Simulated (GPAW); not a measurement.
# Calculated records

### STM contrast on a 7-layer slab of Li(110)

The cell holds 7 atoms: 7 Li. Its edges and angles: a = 3.022 Å, b = 3.022 Å, c = 30.807 Å, α = 90.0°, β = 90.0°, γ = 70.5°. Vacuum lies along c.

```yaml
method: GPAW, PAW setups; slab in vacuum (and 1 further level or step)
program: GPAW 26.7.0
settings_of_one_run: mode pw, cutoff 400 eV, PBE, k mesh (11, 11), fermi-dirac smearing, smearing width 0.1 eV, nbands 300, dipole on, probe 5.8 Å, height 4 Å, STM (-1, 1) V
cost: 3 runs, 9.1 min in all on 1 thread of Arm Neoverse N1, shared host (the runs of this entry)
notes: The images are of Tersoff-Hamann type: an s-wave tip, no tip-sample forces, heights closer than in a microscope. The in-plane lattice was kept as typed, which isn’t the functional’s own and leaves some strain; spin-orbit coupling and temperature are left out.
work_function_upper_and_lower_face: 3.185 and 3.240 eV
dipole_along_the_normal: 0.00274 e Å
corrugation_at_minus_1_v: 0.00964 Å
corrugation_at_1_v: 0.00892 Å
```

In GPAW's constant-current maps the tip height varies by under 0.05 Å at every bias shown (0.0096 Å at most), which is near the numerical ripple of the maps: an s-wave tip would see an almost flat surface. Negative sample bias images filled states, positive bias empty ones. The two faces differ by 0.054 eV, the step that the slab's dipole makes (e p/(ε0 A) gives 0.058 eV), so the dipole layer is needed. The lowest atoms were held at bulk positions, which alone makes the faces unlike.

[Logs are printed without paths, hosts, clocks, repeated set-up lines and the standing remarks that a program may print on its own settings, such as how far it seeks lower states.]

[Hosts, paths, dates, database ids (printed as entryN), source tags and the programs' standing remarks are cut or masked in the printed files.]
